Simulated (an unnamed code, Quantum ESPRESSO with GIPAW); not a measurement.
# 13C and 1H NMR of C6H12N3PS, calculated

What would the 13C NMR spectrum of C6H12N3PS look like, and which site gives which line?

Program: Quantum ESPRESSO with GIPAW 8.0dev (patched build). Level of theory: DFT, PBEsol, plane-wave PAW (pslibrary 1.0.0 recipes), scalar-relativistic, GIPAW; a patched development version of the program. Results are calculated unless marked as measured.

### Step 1. Starting point

It takes space group R3m (No. 160, trigonal). The conventional cell has a = 9.327 Å, b = 9.327 Å, c = 8.261 Å, α = 90.00°, β = 90.00°, γ = 120.00°. S has 1 P at 1.97 Å nearest. Nearest to P lie 3 C at 1.84 Å and 1 S at 1.97 Å. N has 3 C at 1.47 Å nearest. C has 2 H at 1.11 Å and 2 N at 1.47 Å nearest. Nearest to C lie 2 H at 1.10 Å and 1 N at 1.47 Å and 1 P at 1.84 Å. H has 1 C at 1.11 Å nearest. Farther neighbours and most contacts between anions are not listed.

The cell is an entry of the Crystallography Open Database; it need not be the form that is stable at ambient conditions.

This structure had its atoms relaxed beforehand (DFT, PBEsol, plane-wave PAW (pslibrary 1.0.0 recipes), Quantum ESPRESSO with GIPAW), starting from the database entry, since shieldings follow bond lengths closely.

### Step 2. Ground state

First the ground state. The response equations take the occupied wavefunctions as exact, so conv_thr is set much tighter than for an energy. No empty states are asked for: the response is solved without them. The mesh has a spacing of 0.37 Å⁻¹ at most. The PAW files were made with ld1.x from the pslibrary 1.0.0 recipes, with GIPAW reconstruction switched on.

Contents of scf.in:

```
&control
  calculation = 'scf'
  prefix = 'x'
  outdir = './tmp/'
  pseudo_dir = './'
/
&system
  ibrav = 0
  nat = 23
  ntyp = 5
  ecutwfc = 55
  ecutrho = 340
  nbnd = 31
/
&electrons
  conv_thr = 1.0d-10
  mixing_beta = 0.7
  electron_maxstep = 100
/
ATOMIC_SPECIES
  S 32.060 S.pbesol-n-kjpaw_psl.1.0.0-gipaw.UPF
  P 30.974 P.pbesol-n-kjpaw_psl.1.0.0-gipaw.UPF
  N 14.007 N.pbesol-n-kjpaw_psl.1.0.0-gipaw.UPF
  C 12.011 C.pbesol-n-kjpaw_psl.1.0.0-gipaw.UPF
  H 1.008 H.pbesol-kjpaw_psl.1.0.0-gipaw.UPF
CELL_PARAMETERS angstrom
  4.66358078 2.69251962 2.75355692
  -4.66358078 2.69251962 2.75355692
  0.00000000 -5.38503923 2.75355692
ATOMIC_POSITIONS crystal
  S 0.24208314 0.24208314 0.24208314
  P 0.00386578 0.00386578 0.00386578
  N 0.81119977 0.54764613 0.81119977
  N 0.54764613 0.81119977 0.81119977
  N 0.81119977 0.81119977 0.54764613
  C 0.58455377 0.58455377 0.83981158
  C 0.58455377 0.83981158 0.58455377
  C 0.83981158 0.58455377 0.58455377
  C 0.99963357 0.69809386 0.99963357
  C 0.69809386 0.99963357 0.99963357
  C 0.99963357 0.99963357 0.69809386
  H 0.45047030 0.45047030 0.70620079
  H 0.45047030 0.70620079 0.45047030
  H 0.70620079 0.45047030 0.45047030
  H 0.56330667 0.56330667 1.01264620
  H 0.56330667 1.01264620 0.56330667
  H 1.01264620 0.56330667 0.56330667
  H 0.66524675 0.97596498 0.16805044
  H 0.16805044 0.66524675 0.97596498
  H 0.97596498 0.16805044 0.66524675
  H 0.97596498 0.66524675 0.16805044
  H 0.66524675 0.16805044 0.97596498
  H 0.16805044 0.97596498 0.66524675
K_POINTS automatic
  3 3 3 0 0 0
```

Run with:

```bash
> mpirun -np 4 pw.x -nk 4 -in scf.in > scf.out
```

Output:

```text
[...]
as large as its charge; the limit is 4.5
     Functions over the limit replaced by smooth ones with the moment of the charge, as mend_augmentation asks: 2
     This moves results (see INPUT_PW). Waves and levels in the save fit builds from 8.0dev_s219 on
     using ibrav=0 with symmetry is DISCOURAGED, use correct ibrav instead

     bravais-lattice index     =            0
     lattice parameter (alat)  =      11.4294  a.u.
     unit-cell volume          =    1399.9750 (a.u.)^3
     number of atoms/cell      =           23
     number of atomic types    =            5
     number of electrons       =        62.00
     number of Kohn-Sham states=           31
     kinetic-energy cutoff     =      55.0000  Ry
     charge density cutoff     =     340.0000  Ry
     scf convergence threshold =      1.0E-10
     mixing beta               =       0.7000
     number of iterations used =            8  plain     mixing
     Exchange-correlation= SLA-PW-PSX-PSC
                           (   1   4  10   8   0   0   0)
[...]
S                 6.00    32.06000     S ( 1.00)
     P                 5.00    30.97400     P ( 1.00)
     N                 5.00    14.00700     N ( 1.00)
     C                 4.00    12.01100     C ( 1.00)
     H                 1.00     1.00800     H ( 1.00)

      6 Sym. Ops. (no inversion) found
[...]
number of k points=     6
[...]
Dense  grid:   148219 G-vectors     FFT dimensions: (  72,  72,  72)

     Smooth grid:    77107 G-vectors     FFT dimensions: (  54,  54,  54)

     Check: negative core charge=   -0.000007

     Initial potential from superposition of free atoms

     starting charge      61.9994, renormalised to      62.0000
     Starting wfcs are   56 randomized atomic wfcs

     Self-consistent Calculation

     iteration #  1     ecut=    55.00 Ry     beta= 0.70
     Davidson diagonalization with overlap
     ethr =  1.00E-02,  avg # of iterations =  2.0

     total energy              =    -324.92173077 Ry
     estimated scf accuracy    <       1.87964288 Ry

     iteration #  2     ecut=    55.00 Ry     beta= 0.70
     Davidson diagonalization with overlap
     ethr =  3.03E-03,  avg # of iterations =  2.8

     total energy              =    -325.26878892 Ry
     estimated scf accuracy    <       0.56087259 Ry

     iteration #  3     ecut=    55.00 Ry     beta= 0.70
     Davidson diagonalization with overlap
     ethr =  9.05E-04,  avg # of iterations =  2.8

     total energy              =    -325.39132415 Ry
     estimated scf accuracy    <       0.04100633 Ry

[...]
total energy              =    -325.40304414 Ry
[...]
iteration # 13     ecut=    55.00 Ry     beta= 0.70
     Davidson diagonalization with overlap
     ethr =  3.03E-12,  avg # of iterations =  2.0

     total energy              =    -325.40304414 Ry
     estimated scf accuracy    <          1.3E-10 Ry

     iteration # 14     ecut=    55.00 Ry     beta= 0.70
     Davidson diagonalization with overlap
     ethr =  2.14E-13,  avg # of iterations =  5.0

     End of self-consistent calculation
     [one-electron energies left out]

!    total energy              =    -325.40304414 Ry
     total all-electron energy =     -2276.859954 Ry
     estimated scf accuracy    <          2.0E-11 Ry

     The total energy is the sum of the following terms:
     one-electron contribution =    -137.84216851 Ry
     hartree contribution      =      93.20052679 Ry
     xc contribution           =     -62.50646126 Ry
     ewald contribution        =     -74.35535713 Ry
     one-center paw contrib.   =    -143.89958403 Ry

     convergence has been achieved in  14 iterations
[...]
JOB DONE.
```

The job ended after 44 s (4 MPI ranks of Arm Neoverse V1, shared host; peak memory 1.2 GiB).

It converged in 14 cycles to an estimated accuracy of 2e-11 Ry, on 6 irreducible k-points.

### Step 3. GIPAW: job nmr

A uniform field breaks periodicity, so gipaw.x applies it as a wave of small q and takes the limit. It solves for the first-order states, builds the induced current and gets the field at each nucleus by Biot–Savart; the PAW spheres add what the smooth waves miss near the nuclei. pawproj makes the reconstruction use the PAW data sets' own projectors.

Contents of nmr.in:

```
&inputgipaw
  job = 'nmr'
  prefix = 'x'
  tmp_dir = './tmp/'
  restart_mode = 'from_scratch'
  verbosity = 'low'
  q_gipaw = 0.01
  spline_ps = .true.
  conv_threshold = 1.0d-11
  use_nmr_macroscopic_shape = .false.
  pawproj(1) = .true.
  pawproj(2) = .true.
  pawproj(3) = .true.
  pawproj(4) = .true.
  pawproj(5) = .true.
/
```

Run with:

```bash
> mpirun -np 4 gipaw.x -in nmr.in > nmr.out
```

Output:

```text
[banner, memory and clock lines left out]
[a note of our patched build left out]

     Parallelizing q-star over 1 images

     IMPORTANT: XC functional enforced from input :
     Exchange-correlation= PBESOL
                           (   1   4  10   8   0   0   0)
     Any further DFT definition will be discarded
     Please, verify this is what you really want

     In N.pbesol-n-kjpaw_psl.1.0.0-gipaw.UPF the largest augmentation function (projectors 1 and 4, L = 1) is 9.4 times
     as large as its charge; the limit is 4.5
     Functions over the limit replaced by smooth ones with the moment of the charge, as in the saved run: 2

     Check: negative core charge=   -0.000007
[...]
projs nearly linearly dependent: l=0  n1,n2= 1, 2  s=  0.99970544
[...]
WARNING: some symmetry operations do not permute x, y and z, so the susceptibility and the shape term are
     wrong: all shieldings move alike (in wurtzite BN nosym gave 13 and 6 ppm more at 3 and 6 points an axis).
     Run pw.x with nosym, and raise the mesh until the susceptibility stays

     alpha_pv=     40.9835 eV

     spline_ps is .false., expect some extrapolation errors

     q-space interpolation up to    66.00 Rydberg

     GIPAW job: nmr
     NMR macroscopic correction: no
[...]
Computing the magnetic susceptibility     isolve=0    ethr=  0.1000E-10
     Starting from scratch
     k-point #    1 of     6      pool #  1    cpu time:       2.0
[...]
End of magnetic susceptibility calculation

     f-sum rule (1st term):
           -61.7389          0.0000          0.0000
             0.0000        -61.7389          0.0000
             0.0000          0.0000        -61.7993

     f-sum rule (2nd term):
            -0.7201          0.0000          0.0000
             0.0000         -0.7201          0.0000
             0.0000          0.0000         -0.6671

     f-sum rule (should be   -62.4657):
           -62.4590          0.0000          0.0000
             0.0000        -62.4590          0.0000
             0.0000          0.0000        -62.4665

[... susceptibilities left out ...]
     Contributions to the NMR chemical shifts: -------------------------------

     Macroscopic shape contribution in ppm:                    0.00
             0.0000          0.0000          0.0000
             0.0000          0.0000          0.0000
             0.0000          0.0000          0.0000

     Core contribution in ppm:

     Atom  1  S   pos: (  0.000000  0.000000  0.330639)  core sigma:         978.84
     Atom  2  P   pos: ( -0.000000  0.000000  0.005280)  core sigma:         907.87
     Atom  3  N   pos: (  0.203218 -0.117328  0.987954)  core sigma:         235.22
     Atom  4  N   pos: ( -0.203218 -0.117328  0.987954)  core sigma:         235.22
     Atom  5  N   pos: (  0.000000  0.234656  0.987954)  core sigma:         235.22
     Atom  6  C   pos: ( -0.000000 -0.227270  0.914598)  core sigma:         199.99
     Atom  7  C   pos: ( -0.196821  0.113635  0.914598)  core sigma:         199.99
     Atom  8  C   pos: (  0.196821  0.113635  0.914598)  core sigma:         199.99
     Atom  9  C   pos: (  0.232508 -0.134239  1.228024)  core sigma:         199.99
     Atom 10  C   pos: ( -0.232508 -0.134239  1.228024)  core sigma:         199.99
     Atom 11  C   pos: ( -0.000000  0.268477  1.228024)  core sigma:         199.99
     Atom 12  H   pos: (  0.000000 -0.227691  0.731681)  core sigma:           0.00
     Atom 13  H   pos: ( -0.197186  0.113845  0.731681)  core sigma:           0.00
     Atom 14  H   pos: (  0.197186  0.113845  0.731681)  core sigma:           0.00
     Atom 15  H   pos: (  0.000000 -0.400071  0.973938)  core sigma:           0.00
     Atom 16  H   pos: ( -0.346472  0.200036  0.973938)  core sigma:           0.00
     Atom 17  H   pos: (  0.346472  0.200036  0.973938)  core sigma:           0.00
     Atom 18  H   pos: ( -0.239585  0.581005  0.823701)  core sigma:           0.00
     Atom 19  H   pos: ( -0.383373 -0.497990  0.823701)  core sigma:           0.00
     Atom 20  H   pos: (  0.622958 -0.083016  0.823701)  core sigma:           0.00
     Atom 21  H   pos: (  0.239585  0.581005  0.823701)  core sigma:           0.00
     Atom 22  H   pos: (  0.383373 -0.497990  0.823701)  core sigma:           0.00
     Atom 23  H   pos: ( -0.622958 -0.083016  0.823701)  core sigma:           0.00

     Bare contribution in ppm:

     Atom  1  S   pos: (  0.000000  0.000000  0.330639)  bare sigma:          46.56
[...]
Atom  2  P   pos: ( -0.000000  0.000000  0.005280)  bare sigma:         -26.14
[...]
Atom  3  N   pos: (  0.203218 -0.117328  0.987954)  bare sigma:          20.47
[...]
Atom  4  N   pos: ( -0.203218 -0.117328  0.987954)  bare sigma:          20.47
[...]
Atom  5  N   pos: (  0.000000  0.234656  0.987954)  bare sigma:          20.47
[...]
Atom  6  C   pos: ( -0.000000 -0.227270  0.914598)  bare sigma:         -34.35
[...]
Atom  7  C   pos: ( -0.196821  0.113635  0.914598)  bare sigma:         -34.35
[...]
Atom  8  C   pos: (  0.196821  0.113635  0.914598)  bare sigma:         -34.35
[...]
Atom  6  C   pos: ( -0.000000 -0.227270  0.914598)  para_lq sigma:         -24.28
[...]
Atom  7  C   pos: ( -0.196821  0.113635  0.914598)  para_lq sigma:         -24.28
[...]
Atom  8  C   pos: (  0.196821  0.113635  0.914598)  para_lq sigma:         -24.28
[...]
Atom  9  C   pos: (  0.232508 -0.134239  1.228024)  para_lq sigma:         -24.27
[...]
Atom 10  C   pos: ( -0.232508 -0.134239  1.228024)  para_lq sigma:         -24.27
[...]
Atom 11  C   pos: ( -0.000000  0.268477  1.228024)  para_lq sigma:         -24.27
[...]
Atom 12  H   pos: (  0.000000 -0.227691  0.731681)  para_lq sigma:           0.00
[...]
Atom 13  H   pos: ( -0.197186  0.113845  0.731681)  para_lq sigma:           0.00
[...]
Atom 14  H   pos: (  0.197186  0.113845  0.731681)  para_lq sigma:           0.00
[...]
Atom 15  H   pos: (  0.000000 -0.400071  0.973938)  para_lq sigma:           0.00
[...]
Atom 16  H   pos: ( -0.346472  0.200036  0.973938)  para_lq sigma:           0.00
[...]
Atom 17  H   pos: (  0.346472  0.200036  0.973938)  para_lq sigma:           0.00
[...]
Atom 18  H   pos: ( -0.239585  0.581005  0.823701)  para_lq sigma:           0.00
[...]
Atom 19  H   pos: ( -0.383373 -0.497990  0.823701)  para_lq sigma:           0.00
[...]
Atom 20  H   pos: (  0.622958 -0.083016  0.823701)  para_lq sigma:           0.00
[...]
Atom 21  H   pos: (  0.239585  0.581005  0.823701)  para_lq sigma:           0.00
[...]
Atom 22  H   pos: (  0.383373 -0.497990  0.823701)  para_lq sigma:           0.00
[...]
Atom 23  H   pos: ( -0.622958 -0.083016  0.823701)  para_lq sigma:           0.00
[...]
Total NMR chemical shifts in ppm: ---------------------------------------
     (adopting the Simpson convention for anisotropy and asymmetry)-----------

     Atom  1  S   pos: (  0.000000  0.000000  0.330639)  Total sigma:         664.34
           668.4700         -0.0000          0.0000
             0.0000        668.4700          0.0000
             0.0000          0.0000        656.0673

     S       1    anisotropy:    -12.40    eta:    0.0000
[...]
Atom  2  P   pos: ( -0.000000  0.000000  0.005280)  Total sigma:         308.00
           249.3766          0.0000         -0.0000
            -0.0000        249.3766          0.0000
            -0.0000          0.0000        425.2563

     P       2    anisotropy:    175.88    eta:    0.0000
[...]
Atom  3  N   pos: (  0.203218 -0.117328  0.987954)  Total sigma:         163.43
           150.8787         11.2528        -21.7066
            11.2528        163.8724         12.5323
           -27.2768         15.7483        175.5312

     N       3    anisotropy:    -53.63    eta:    0.6117
[...]
Atom  4  N   pos: ( -0.203218 -0.117328  0.987954)  Total sigma:         163.43
[... its tensor is left out ...]
     Atom  5  N   pos: (  0.000000  0.234656  0.987954)  Total sigma:         163.43
[... its tensor is left out ...]
     Atom  6  C   pos: ( -0.000000 -0.227270  0.914598)  Total sigma:          90.39
            98.3628         -0.0000         -0.0000
            -0.0000         91.8264          3.5056
            -0.0000          5.1036         80.9760

     C       6    anisotropy:    -16.37    eta:    0.4615
[...]
Atom  7  C   pos: ( -0.196821  0.113635  0.914598)  Total sigma:          90.39
[... its tensor is left out ...]
     Atom  8  C   pos: (  0.196821  0.113635  0.914598)  Total sigma:          90.39
[... its tensor is left out ...]
     Atom  9  C   pos: (  0.232508 -0.134239  1.228024)  Total sigma:         102.78
            89.6878         -2.4958         -9.8016
            -2.4958         86.8059          5.6590
             4.0938         -2.3635        131.8511

     C       9    anisotropy:     44.00    eta:    0.1875
[...]
Atom 10  C   pos: ( -0.232508 -0.134239  1.228024)  Total sigma:         102.78
[... its tensor is left out ...]
     Atom 11  C   pos: ( -0.000000  0.268477  1.228024)  Total sigma:         102.78
[... its tensor is left out ...]
     Atom 12  H   pos: (  0.000000 -0.227691  0.731681)  Total sigma:          18.83
            17.9781          0.0000          0.0000
            -0.0000         17.2576          1.9315
            -0.0000          0.3422         21.2471

     H      12    anisotropy:      4.08    eta:    0.3755
[...]
Atom 13  H   pos: ( -0.197186  0.113845  0.731681)  Total sigma:          18.83
[... its tensor is left out ...]
     Atom 14  H   pos: (  0.197186  0.113845  0.731681)  Total sigma:          18.83
[... its tensor is left out ...]
     Atom 15  H   pos: (  0.000000 -0.400071  0.973938)  Total sigma:          19.18
            18.3188          0.0000          0.0000
             0.0000         23.9002         -0.5254
            -0.0000          2.9038         15.3298

     H      15    anisotropy:      7.32    eta:    0.6458
[...]
Atom 16  H   pos: ( -0.346472  0.200036  0.973938)  Total sigma:          19.18
[... its tensor is left out ...]
     Atom 17  H   pos: (  0.346472  0.200036  0.973938)  Total sigma:          19.18
[... its tensor is left out ...]
     Atom 18  H   pos: ( -0.239585  0.581005  0.823701)  Total sigma:          19.83
            18.9110          1.7696         -0.5592
             0.7765         20.9668         -0.4839
             1.4909         -2.4361         19.6159

     H      18    anisotropy:      3.45    eta:    0.9041
[...]
Atom 19  H   pos: ( -0.383373 -0.497990  0.823701)  Total sigma:          19.83
[... its tensor is left out ...]
     Atom 20  H   pos: (  0.622958 -0.083016  0.823701)  Total sigma:          19.83
[... its tensor is left out ...]
     Atom 21  H   pos: (  0.239585  0.581005  0.823701)  Total sigma:          19.83
[... its tensor is left out ...]
     Atom 22  H   pos: (  0.383373 -0.497990  0.823701)  Total sigma:          19.83
[... its tensor is left out ...]
     Atom 23  H   pos: ( -0.622958 -0.083016  0.823701)  Total sigma:          19.83
[... its tensor is left out ...]
```

Wall time 5.5 min (4 MPI ranks); peak memory 0.74 GiB.

The f-sum rule is met to 0.0067 of 62.5 (0.01 %). Converged shieldings require that this miss be small, but a small miss does not prove them. gipaw.x warns that with these symmetry operations the susceptibility and the shape term are unreliable; the other terms are not touched. This build smooths some augmentation functions of the files as it reads them, which, it says, moves results; by how much was not measured here.

From the symmetric part of each tensor, with principal values σ11 ≤ σ22 ≤ σ33: σ_iso is their mean, the span is σ33 − σ11 and the skew 3(σ_iso − σ22)/span. (gipaw.x prints an anisotropy in another convention.)

```tsv
site	atom no.	atoms in cell	σ_iso (ppm)	span (ppm)	skew
S	1	1	664.3	12.4	-1.00
P	2	1	308.0	175.9	1.00
N	3	3	163.4	64.6	-0.32
C(1)	6	3	90.4	18.9	-0.47
C(2)	9	3	102.8	46.8	0.76
H(1)	12	3	18.83	4.59	0.55
H(2)	15	3	19.18	8.89	0.29
H(3)	18	6	19.83	4.50	0.07
```

The macroscopic shape term is switched off. For a spherical sample the valence susceptibility of this run would add about 6 ppm to every site, a rough estimate, since the susceptibility converges slowly and lacks part of the PAW terms, above all in hexagonal and trigonal cells. Differences within the crystal don't depend on it, but shieldings of different compounds can't be compared to better than a few ppm without it.

An axis of order three or more runs through S and P, so two principal values coincide and the skew is ±1. In this run the largest span is that of P (site symmetry 3m), with principal values 249.4, 249.4 and 425.3 ppm. On S the least shielded direction lies along its short bond to P.

How the isotropic values are made up (ppm). The core part is that of the free atom's core; bare is the current of the smooth valence states; the last two are what the PAW spheres add to the diamagnetic and the paramagnetic current:

```tsv
site	core	bare	reconstruction, dia	reconstruction, para
S	978.8	46.6	-5.5	-355.6
P	907.9	-26.1	-2.4	-571.3
N	235.2	20.5	6.9	-99.1
C(1)	200.0	-34.4	4.6	-79.8
C(2)	200.0	-26.6	4.6	-75.2
H(1)	0.0	17.7	1.1	0.0
H(2)	0.0	18.1	1.1	0.0
H(3)	0.0	18.8	1.1	0.0
```

[end of part 1 of 2]

[Banner, clock, file and message-heading lines were taken out of the pw.x and gipaw.x logs.]

[Logs are printed without paths, hosts, clocks, repeated set-up lines and the standing remarks that a program may print on its own settings, such as how far it seeks lower states.]

[Hosts, paths, dates, database ids (printed as entryN), source tags and the programs' standing remarks are cut or masked in the printed files.]

[Where no reference line passes its bar on scatter, no shift is given, so a measured shift of this compound may stand uncompared.]
